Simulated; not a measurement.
## KZnF3 (001), ZnF2 faces on Ag(100): work function and capacitance

How does KZnF3 (001), ZnF2 faces on Ag(100) act as a gate dielectric or work-function layer?

Calculated with an electronic-structure code; plane-wave DFT, LDA, built-in PAW.

### Step 1. Set-up

The cell holds 8 atoms: 8 Ag. Its edges and angles: a = 4.050 Å, b = 4.050 Å, c = 24.183 Å, α = 90.0°, β = 90.0°, γ = 90.0°. Vacuum lies along c.

### Step 2. The bare metal

The metal alone, strained to the film's lattice, gives the work function from which the change is counted. The dipole correction removes the false field that a one-sided slab makes across the periodic vacuum, so each face gets a flat vacuum level of its own.

Contents of input.yaml:

```yaml
crystal:
  lattice:
    - [4.05, 0.0, 0.0]
    - [0.0, 4.05, 0.0]
    - [0.0, 0.0, 24.1834263866]
  atoms:
    - { symbol: Ag, position: [0.0, 0.5, 0.372155701] }
    - { symbol: Ag, position: [0.5, 0.0, 0.372155701] }
    - { symbol: Ag, position: [0.0, 0.0, 0.4573852337] }
    - { symbol: Ag, position: [0.5, 0.5, 0.4573852337] }
    - { symbol: Ag, position: [0.0, 0.5, 0.5426147663] }
    - { symbol: Ag, position: [0.5, 0.0, 0.5426147663] }
    - { symbol: Ag, position: [0.0, 0.0, 0.627844299] }
    - { symbol: Ag, position: [0.5, 0.5, 0.627844299] }
kpoints:
  mp_grid: { grid: [8, 8, 1] }
hamiltonian:
  xc: lda
scf:
  occupations: { method: fermi_dirac, width: 0.1 }
  convergence: { dr2_threshold: 1.0e-09 }
efield:
  axis: 3
  dipole_correction: true
  ramp_position: 0.97
  ramp_width: 0.06
relax:
  f_tol: 0.01
  max_steps: 90
  constraints: [{ sites: [0, 1, 2, 3] }]
output:
  write_potential: true
  write_density: true
  volumetric_format: npy
```

Launch:

```console
$ dft run input.yaml --threads 4 --pin off --max-ram 12288MiB --backend cpu --events-out ev --progress --plain --runs-dir out
```

Numbers of over 12 decimals in the logs are rounded to 6 here.

Log:

```text
Engine: dft, aarch64-unknown-linux-gnu
Pseudopotentials: kind: paw
Pseudopotential: Ag, paw, valence charge 19, recommended cutoff 420 eV (normal), Ag.paw
Functional definition: SPW92
  exchange = slater_x
  correlation = pw_c
Crystal: 8 atoms, lattice volume = 396.669 Å³
Basis set: ecut = 420 eV, 7809 PW (Γ)
Bands: 92, of which v1, the nominal top of the filled ones, is band 76 counted from 1 (75 counted from 0)
Symmetry: 16 space group operations
k-points: 15 of 64
Non-local potential: Ag, projectors of the file, l = 0: 3, l = 1: 2, l = 2: 2, l = 3: 1
PAW form: soft (Blöchl's): semilocal exchange-correlation on the pseudo side does not see the compensation charge
PAW frozen core: Ag, regenerated for the run's functional, and the local potential with it (the file was generated under x = pbe(κ = 0.804, μ = 0.219515), c = pbe(β = 0.066725))
PAW one-centre angular grid: Ag, 590 points (default); XC on 64 Gauss nodes
Initial density: superposition of atomic densities (neutral atoms: chi_scale 0, normalization atom), corrected by the library's trained network
Initial wavefunctions: pseudopotential atomic-orbital guess
Functional: x = slater, c = lda
SCF iter   1: F=—  HF=-59662.412687 eV  |F-HF|=—  |Δ(HF+E_count)|=         —  Δρ=7.77e-3  dr2=2.16e-1  ethr=1.77e-3  p=0.000 e·Å  D=3.17e-13 V/Å  ΔV_dip=-0.00 eV  dr2_dipole=6.72e-9  V_vac-E_F(+/−)=4.60/4.60 eV  ⟨swp⟩=7.2  Hψ=5629  notcnv=0  defer=36
efield: sawtooth ramp at fractional position 0.9700 (set: `efield.ramp_position`, or a place that a band, a saddle search or an elastic batch's reference lends), width 0.0600; the density the first Hamiltonian is built on has a dipole p = 0.000 e·Å; the dipole correction subtracts the counter field D = 3.17e-13 V/Å, which shifts the + side's vacuum level by -0.00 eV against the − side's; the planar-averaged density in the ramp window peaks in size at 5.8e-6 e/Å³
preconditioner: auto → LDOS  [metal: Δε(μ)=0.008 eV  Ē_g=8.991 eV  σ=0.100 eV  W_gap=0.02  n_scr=88 (ndim 8)  ℏωp=17.5 eV  f_vac=0.608  D(μ)=3.19/eV (n_scr^D=8)  β→1.0]
SCF iter   2: F=—  HF=-59662.478435 eV  |F-HF|=—  |Δ(HF+E_count)|=   6.57e-2  Δρ=1.12e-2  dr2=3.96e-1  ethr=1.42e-4  p=-0.000 e·Å  D=-2.59e-5 V/Å  ΔV_dip=0.00 eV  dr2_dipole=7.48e-7  V_vac-E_F(+/−)=4.71/4.71 eV  ⟨swp⟩=2.7  Hψ=2983  notcnv=0  defer=101
SCF iter   3: F=—  HF=-59662.359195 eV  |F-HF|=—  |Δ(HF+E_count)|=   1.19e-1  Δρ=9.66e-4  dr2=2.76e-3  ethr=1.42e-4  p=0.000 e·Å  D=2.10e-5 V/Å  ΔV_dip=-0.00 eV  dr2_dipole=7.97e-11  V_vac-E_F(+/−)=4.67/4.67 eV  ⟨swp⟩=2.1  Hψ=2452  notcnv=0  defer=101
SCF iter   4: F=—  HF=-59662.358116 eV  |F-HF|=—  |Δ(HF+E_count)|=   1.08e-3  Δρ=2.14e-4  dr2=1.49e-4  ethr=1.82e-6  p=-0.000 e·Å  D=-1.91e-5 V/Å  ΔV_dip=0.00 eV  dr2_dipole=3.42e-8  V_vac-E_F(+/−)=4.67/4.67 eV  ⟨swp⟩=2.9  Hψ=2622  notcnv=0  defer=101
SCF iter   5: F=—  HF=-59662.358073 eV  |F-HF|=—  |Δ(HF+E_count)|=   4.24e-5  Δρ=4.66e-5  dr2=7.68e-6  ethr=9.82e-8  p=0.000 e·Å  D=3.33e-6 V/Å  ΔV_dip=-0.00 eV  dr2_dipole=1.49e-12  V_vac-E_F(+/−)=4.67/4.67 eV  ⟨swp⟩=2.3  Hψ=2421  notcnv=0  defer=101
SCF iter   6: F=—  HF=-59662.358642 eV  |F-HF|=—  |Δ(HF+E_count)|=   5.68e-4  Δρ=1.23e-5  dr2=7.23e-7  ethr=5.05e-9  p=-0.000 e·Å  D=-2.07e-9 V/Å  ΔV_dip=0.00 eV  dr2_dipole=2.28e-10  V_vac-E_F(+/−)=4.66/4.66 eV  ⟨swp⟩=2.9  Hψ=2498  notcnv=0  defer=101
SCF iter   7: F=—  HF=-59662.358642 eV  |F-HF|=—  |Δ(HF+E_count)|=   1.67e-7  Δρ=5.46e-6  dr2=1.05e-7  ethr=4.76e-10  p=0.000 e·Å  D=1.60e-7 V/Å  ΔV_dip=-0.00 eV  dr2_dipole=2.03e-11  V_vac-E_F(+/−)=4.66/4.66 eV  ⟨swp⟩=2.2  Hψ=2082  notcnv=0  defer=101
SCF iter   8: F=—  HF=-59662.358642 eV  |F-HF|=—  |Δ(HF+E_count)|=   5.52e-9  Δρ=6.46e-7  dr2=2.09e-9  ethr=6.92e-11  p=0.000 e·Å  D=2.41e-7 V/Å  ΔV_dip=-0.00 eV  dr2_dipole=1.00e-11  V_vac-E_F(+/−)=4.66/4.66 eV  ⟨swp⟩=2.0  Hψ=1940  notcnv=0  defer=101
SCF iter   9: F=—  HF=-59662.358642 eV  |F-HF|=—  |Δ(HF+E_count)|=   1.72e-9  Δρ=3.61e-7  dr2=1.07e-9  ethr=1.00e-12  p=0.000 e·Å  D=1.35e-7 V/Å  ΔV_dip=-0.00 eV  dr2_dipole=1.82e-12  V_vac-E_F(+/−)=4.66/4.66 eV  ⟨swp⟩=8.0  Hψ=7922  notcnv=0
SCF iter  10: F=-59662.358642 eV  HF=-59662.358642 eV  |F-HF|=7.28e-11  |Δ(HF+E_count)|=  3.78e-10  Δρ=7.33e-8  dr2=7.02e-11  ethr=1.00e-12  p=0.000 e·Å  D=5.47e-8 V/Å  ΔV_dip=-0.00 eV  dr2_dipole=1.14e-13  V_vac-E_F(+/−)=4.66/4.66 eV  ⟨swp⟩=7.0  Hψ=7005  notcnv=0
SCF 1 converged in 10 iterations: F = -59662.358642 eV  dr2 = 7.02e-11
  greatest PAW one-centre occupation: 1.002 electrons in one spin orbital (limit 2), on the Ag atom at site 3 (counted from 0), in its partial waves of l = 0
relax step   1: F+E_penalty+E_count = -59662.35864168 eV  Δ(F+E_penalty+E_count) = +0.000e0 eV  max|allowed force component| = 5.006e-1 eV/Å  Δτ_max = 0.0000 Å  (10 SCF iters, accepted)
Initial density: handed on by an earlier stage of this run
Initial wavefunctions: those handed on with the density
iter 1 solved again at ethr=6.10e-5 eV; its pass at ethr=3.10e-3 eV (dr2=9.28e-2 eV) is discarded
SCF iter   1: F=—  HF=-59662.501209 eV  |F-HF|=—  |Δ(HF+E_count)|=         —  Δρ=4.96e-3  dr2=9.90e-2  ethr=6.10e-5  p=0.000 e·Å  D=1.38e-7 V/Å  ΔV_dip=-0.00 eV  dr2_dipole=2.71e-3  V_vac-E_F(+/−)=4.65/4.65 eV  ⟨swp⟩=2.0  Hψ=5542  notcnv=0  defer=90
efield: sawtooth ramp at fractional position 0.9700 (set: `efield.ramp_position`, or a place that a band, a saddle search or an elastic batch's reference lends), width 0.0600; the density the first Hamiltonian is built on has a dipole p = 0.000 e·Å; the dipole correction subtracts the counter field D = 1.38e-7 V/Å, which shifts the + side's vacuum level by -0.00 eV against the − side's; the planar-averaged density in the ramp window peaks in size at 5.7e-7 e/Å³
preconditioner: auto → LDOS  [metal: Δε(μ)=0.121 eV  Ē_g=9.215 eV  σ=0.100 eV  W_gap=0.29  n_scr=88 (ndim 8)  ℏωp=17.5 eV  f_vac=0.617  D(μ)=2.75/eV (n_scr^D=8)  β→1.0]
SCF iter   2: F=—  HF=-59662.502645 eV  |F-HF|=—  |Δ(HF+E_count)|=   1.44e-3  Δρ=5.20e-3  dr2=1.49e-1  ethr=6.10e-5  p=-0.007 e·Å  D=-3.35e-3 V/Å  ΔV_dip=0.08 eV  dr2_dipole=1.07e-2  V_vac-E_F(+/−)=4.74/4.66 eV  ⟨swp⟩=2.0  Hψ=2492  notcnv=0  defer=90
SCF iter   3: F=—  HF=-59662.468239 eV  |F-HF|=—  |Δ(HF+E_count)|=   3.44e-2  Δρ=9.21e-4  dr2=4.81e-3  ethr=6.10e-5  p=0.002 e·Å  D=1.09e-3 V/Å  ΔV_dip=-0.03 eV  dr2_dipole=6.91e-4  V_vac-E_F(+/−)=4.62/4.65 eV  ⟨swp⟩=2.0  Hψ=2517  notcnv=0  defer=89
[...]
SCF iter   6: F=—  HF=-59662.476276 eV  |F-HF|=—  |Δ(HF+E_count)|=   5.52e-5  Δρ=2.77e-5  dr2=2.91e-6  ethr=4.84e-8  p=0.003 e·Å  D=1.56e-3 V/Å  ΔV_dip=-0.04 eV  dr2_dipole=9.33e-8  V_vac-E_F(+/−)=4.61/4.65 eV  ⟨swp⟩=2.0  Hψ=2316  notcnv=0  defer=103
SCF iter   7: F=—  HF=-59662.476844 eV  |F-HF|=—  |Δ(HF+E_count)|=   5.68e-4  Δρ=3.98e-6  dr2=1.00e-7  ethr=1.91e-9  p=0.003 e·Å  D=1.56e-3 V/Å  ΔV_dip=-0.04 eV  dr2_dipole=1.19e-8  V_vac-E_F(+/−)=4.61/4.65 eV  ⟨swp⟩=2.1  Hψ=2254  notcnv=0  defer=103
SCF iter   8: F=—  HF=-59662.476844 eV  |F-HF|=—  |Δ(HF+E_count)|=   1.29e-9  Δρ=1.98e-6  dr2=1.62e-8  ethr=6.60e-11  p=0.003 e·Å  D=1.55e-3 V/Å  ΔV_dip=-0.04 eV  dr2_dipole=2.10e-10  V_vac-E_F(+/−)=4.61/4.65 eV  ⟨swp⟩=2.5  Hψ=2443  notcnv=0  defer=103
SCF iter   9: F=-59662.476844 eV  HF=-59662.476844 eV  |F-HF|=3.49e-10  |Δ(HF+E_count)|=  5.09e-10  Δρ=3.30e-7  dr2=4.91e-10  ethr=1.00e-12  p=0.003 e·Å  D=1.55e-3 V/Å  ΔV_dip=-0.04 eV  dr2_dipole=1.05e-10  V_vac-E_F(+/−)=4.61/4.65 eV  ⟨swp⟩=6.6  Hψ=8268  notcnv=0
SCF 3 converged in 9 iterations: F = -59662.476844 eV  dr2 = 4.91e-10
relax step   3: F+E_penalty+E_count = -59662.47684404 eV  Δ(F+E_penalty+E_count) = -8.764e-3 eV  max|allowed force component| = 4.174e-2 eV/Å  Δτ_max = 0.0594 Å  (9 SCF iters, accepted)
SCF iter   1: F=—  HF=-59662.476793 eV  |F-HF|=—  |Δ(HF+E_count)|=         —  Δρ=3.04e-4  dr2=3.24e-4  ethr=2.21e-6  p=0.003 e·Å  D=1.55e-3 V/Å  ΔV_dip=-0.04 eV  dr2_dipole=9.36e-7  V_vac-E_F(+/−)=4.61/4.65 eV  ⟨swp⟩=3.1  Hψ=3450  notcnv=0  defer=105
efield: sawtooth ramp at fractional position 0.9700 (set: `efield.ramp_position`, or a place that a band, a saddle search or an elastic batch's reference lends), width 0.0600; the density the first Hamiltonian is built on has a dipole p = 0.003 e·Å; the dipole correction subtracts the counter field D = 1.55e-3 V/Å, which shifts the + side's vacuum level by -0.04 eV against the − side's; the planar-averaged density in the ramp window peaks in size at 6.3e-7 e/Å³
preconditioner: auto → LDOS  [metal: Δε(μ)=0.156 eV  Ē_g=9.258 eV  σ=0.100 eV  W_gap=0.37  n_scr=88 (ndim 8)  ℏωp=17.5 eV  f_vac=0.620  D(μ)=2.62/eV (n_scr^D=8)  β→1.0]
SCF iter   2: F=—  HF=-59662.476755 eV  |F-HF|=—  |Δ(HF+E_count)|=   3.78e-5  Δρ=2.41e-4  dr2=4.57e-4  ethr=2.13e-7  p=0.004 e·Å  D=1.78e-3 V/Å  ΔV_dip=-0.04 eV  dr2_dipole=6.09e-5  V_vac-E_F(+/−)=4.61/4.65 eV  ⟨swp⟩=3.1  Hψ=2750  notcnv=0  defer=103
SCF iter   3: F=—  HF=-59662.476673 eV  |F-HF|=—  |Δ(HF+E_count)|=   8.24e-5  Δρ=6.31e-5  dr2=1.81e-5  ethr=2.13e-7  p=0.003 e·Å  D=1.57e-3 V/Å  ΔV_dip=-0.04 eV  dr2_dipole=1.62e-6  V_vac-E_F(+/−)=4.61/4.65 eV  ⟨swp⟩=2.1  Hψ=2071  notcnv=0  defer=103
SCF iter   4: F=—  HF=-59662.476677 eV  |F-HF|=—  |Δ(HF+E_count)|=   4.01e-6  Δρ=5.97e-5  dr2=1.23e-5  ethr=1.19e-8  p=0.003 e·Å  D=1.59e-3 V/Å  ΔV_dip=-0.04 eV  dr2_dipole=5.15e-8  V_vac-E_F(+/−)=4.61/4.65 eV  ⟨swp⟩=3.0  Hψ=2761  notcnv=0  defer=103
SCF iter   5: F=—  HF=-59662.477220 eV  |F-HF|=—  |Δ(HF+E_count)|=   5.43e-4  Δρ=1.27e-5  dr2=6.57e-7  ethr=8.12e-9  p=0.003 e·Å  D=1.57e-3 V/Å  ΔV_dip=-0.04 eV  dr2_dipole=1.01e-8  V_vac-E_F(+/−)=4.61/4.65 eV  ⟨swp⟩=2.0  Hψ=2113  notcnv=0  defer=103
SCF iter   6: F=—  HF=-59662.477220 eV  |F-HF|=—  |Δ(HF+E_count)|=   1.60e-7  Δρ=2.68e-6  dr2=2.62e-8  ethr=4.32e-10  p=0.003 e·Å  D=1.57e-3 V/Å  ΔV_dip=-0.04 eV  dr2_dipole=6.55e-10  V_vac-E_F(+/−)=4.61/4.65 eV  ⟨swp⟩=2.0  Hψ=2370  notcnv=0  defer=103
SCF iter   7: F=-59662.477220 eV  HF=-59662.477220 eV  |F-HF|=3.13e-10  |Δ(HF+E_count)|=   6.02e-9  Δρ=4.53e-7  dr2=8.09e-10  ethr=1.00e-12  p=0.003 e·Å  D=1.57e-3 V/Å  ΔV_dip=-0.04 eV  dr2_dipole=7.72e-12  V_vac-E_F(+/−)=4.61/4.65 eV  ⟨swp⟩=7.0  Hψ=8996  notcnv=0
SCF 4 converged in 7 iterations: F = -59662.477220 eV  dr2 = 8.09e-10
relax step   4: F+E_penalty+E_count = -59662.47721965 eV  Δ(F+E_penalty+E_count) = -3.756e-4 eV  max|allowed force component| = 4.313e-3 eV/Å  Δτ_max = 0.0088 Å  (7 SCF iters, accepted)
NSCF: frozen V_eff on 15 k-points
the band table was solved once a step of the walk had ended and its energy, with any forces and stress, was formed, with the checks that follow a solve (7122 applications of the Hamiltonian). They found nothing against the state; the energy, forces and stress were not computed again (output.eigenvalues in the input reference)
WARN: The output density's exchange-correlation potential varies sharply where the density is thin. Do not read a vacuum level from v_tot or v_xc, or from such a field of the output density. On a cell that repeats whose density bears no net charge and no dipole along the vacuum's axis use v_es (v_loc + v_h of the components); under efield.dipole_correction with no amplitude use v_es + v_field, which holds any externa [...]
SCF converged after 7 iterations
Free energy (F): -59662.477220 eV
Harris-Foulkes:  -59662.477220 eV  (|F-HF|=3.13e-10)
Internal energy: -59662.391945 eV  (E = F + TS)
E sigma→0 (E₀):  -59662.434582 eV
Entropy (-TS):   -0.085275 eV (-10.659 meV/atom)
Fermi energy:    2.823391 eV
Dipole field:    D = 0.001568 V/Å  (p = 0.003436 e·Å, saw-weighted, corrected)
Work function:   Φ+ = 4.6118 eV   Φ− = 4.6497 eV
Levels:          The Fermi level and band energies are counted from a zero that moves with the ramp; work functions are not
--- Per-component energies (eV) ---
  E_band       = -4059.475378
  E_kinetic    = 4221.894869
  E_local      = -254814.269984  (includes V_loc(G=0)·N_el)
  E_nonlocal   = 693.684487
  E_hartree    = 125511.360582
  E_xc         = -1467.052329
  E_vxc        = -1873.705673  (∫ρ·V_xc dr)
  E_paw        = -30164.744642  (= ΣΔE_a)
  E_vpaw       = -3309.820361  (= ΣTr[D̂ρ^β])
  E_aug_tail   = 0.002036  (compensation charges beyond the density's cutoff)
  E_efield     = 0.000003  (sawtooth field / dipole correction)
  E_vefield    = 0.020933  (∫n·V_field dr)
  E_ewald      = 96350.934573
  E_core_change = 5.798460  (= ΣΔE_core)
  E_smearing   = -0.085275  (= −TS)
  E_closure    = 0.000000  (closes the sum)
  Σ components = -59662.477220   (vs F -59662.477220, Δ=0.00e0)
--- Forces (eV/Å), atoms counted from 1 ---
  atom   1  Ag     0.00000000     0.00000000     0.48991409
  atom   2  Ag     0.00000000     0.00000000     0.48991409
  atom   3  Ag    -0.00000000    -0.00000000    -0.49365411
  atom   4  Ag    -0.00000000    -0.00000000    -0.49365411
  atom   5  Ag     0.00000000    -0.00000000     0.00431326
  atom   6  Ag     0.00000000    -0.00000000     0.00431326
  atom   7  Ag    -0.00000000    -0.00000000    -0.00036274
  atom   8  Ag    -0.00000000    -0.00000000    -0.00036274
  max |Σ_I F_I| component: 4.21e-4 eV/Å
--- Band table (eV; the first three rows and the last of 15) ---
  k-point 0: bands = [... 72 lower, 0.1765, 0.3602, 0.4592, 2.6508, 4.2589, 5.1230, 5.1230, 7.2997, ... 12 higher]
  k-point 1: bands = [... 72 lower, 0.2188, 0.3091, 0.5537, 2.8996, 4.1200, 4.5873, 5.5314, 6.0241, ... 12 higher]
  k-point 2: bands = [... 72 lower, 0.0338, 0.0955, 1.1880, 2.3856, 3.5567, 4.1399, 5.4142, 6.1672, ... 12 higher]
  k-point 14: bands = [... 72 lower, 2.3230, 2.3230, 2.3623, 2.3623, 2.8864, 2.8864, 2.9732, 2.9732, ... 12 higher]
--- Relaxed structure (4 steps of the walk, 4 accepted, 0 SCFs on fresh bases) ---
  F+E_penalty+E_count = -59662.47721965 eV   max|allowed force component| = 4.313e-3 eV/Å
  atoms:
    - { symbol: Ag, position: [0.0, 0.5, 0.372156] }
    - { symbol: Ag, position: [0.5, 0.0, 0.372156] }
    - { symbol: Ag, position: [0.0, 0.0, 0.457385] }
    - { symbol: Ag, position: [0.5, 0.5, 0.457385] }
    - { symbol: Ag, position: [-4.855705730165785e-18, 0.5, 0.538429] }
    - { symbol: Ag, position: [0.5, 0, 0.538429] }
    - { symbol: Ag, position: [-1.1998577340956389e-17, 0, 0.617502] }
    - { symbol: Ag, position: [0.5, 0.5, 0.617502] }
```

Wall time 57 s (4 threads of Arm Neoverse V1, shared host); peak memory 1.1 GiB; 3.8 min of CPU time.

Step by step:

```
step  energy less that of the first step (eV)  largest force component (eV/Å)
   1                                   0.0000                          0.5006
   2                                  -0.1094                          0.1653
   3                                  -0.1182                          0.0417
   4                                  -0.1186                          0.0043
```

Forces are held to the 16 operations that the run works with; a distortion that breaks them can't arise in this run.

The atoms that moved most (Å):

| atom | dx | dy | dz | length |
| --- | --- | --- | --- | --- |
| Ag7 | 0.000 | 0.000 | -0.250 | 0.250 |
| Ag8 | 0.000 | 0.000 | -0.250 | 0.250 |
| Ag5 | 0.000 | 0.000 | -0.101 | 0.101 |
| Ag6 | 0.000 | 0.000 | -0.101 | 0.101 |

This step gave:

```
energy at zero smearing        : -59662.4346 eV
work function, upper face      : 4.612 eV
work function, lower face      : 4.650 eV
dipole along the normal        : 0.003436 e·Å
step between the vacuum levels : -0.03792 eV
```

Running mean over 2.061 and then 4.05 Å of the planar mean; the ramp of the sawtooth is left out. Table of electron's electrostatic potential energy less the Fermi level by z:

```
z (Å)  electron's electrostatic potential energy less the Fermi level (eV)
  3.0                                                                 4.65
  3.5                                                                 4.65
  4.0                                                                 4.65
  4.5                                                                 4.63
  5.0                                                                 4.59
  5.5                                                                 4.42
  6.0                                                                 3.91
  6.5                                                                 2.99
  7.0                                                                 1.80
  7.5                                                                0.524
  8.0                                                               -0.761
  8.5                                                                -2.05
  9.0                                                                -3.31
  9.5                                                                -4.50
 10.0                                                                -5.42
 10.5                                                                -5.93
 11.0                                                                -6.11
 11.5                                                                -6.21
 12.0                                                                -6.35
 12.5                                                                -6.46
 13.0                                                                -6.47
 13.5                                                                -6.30
 14.0                                                                -5.76
 14.5                                                                -4.79
 15.0                                                                -3.56
 15.5                                                                -2.22
 16.0                                                               -0.821
 16.5                                                                0.582
 17.0                                                                 1.91
 17.5                                                                 3.09
 18.0                                                                 3.96
 18.5                                                                 4.42
 19.0                                                                 4.56
 19.5                                                                 4.60
 20.0                                                                 4.61
 20.5                                                                 4.61
 21.0                                                                 4.61
```

The relaxation took 4 steps and lowered the energy by 0.12 eV; the largest force on the free atoms ends at 0.0043 eV/Å.

The work function of the upper face is 4.61 eV.

[end of part 1 of 5]

[Logs are printed without paths, hosts, clocks, repeated set-up lines and the standing remarks that a program may print on its own settings, such as how far it seeks lower states.]

[Hosts, paths, dates, database ids (printed as entryN), source tags and the programs' standing remarks are cut or masked in the printed files.]

[Maps of the electrostatic potential energy from the program leave out the sawtooth potential of an applied field or a dipole correction, so their vacuum need not be flat; planar profiles and work functions include it.]
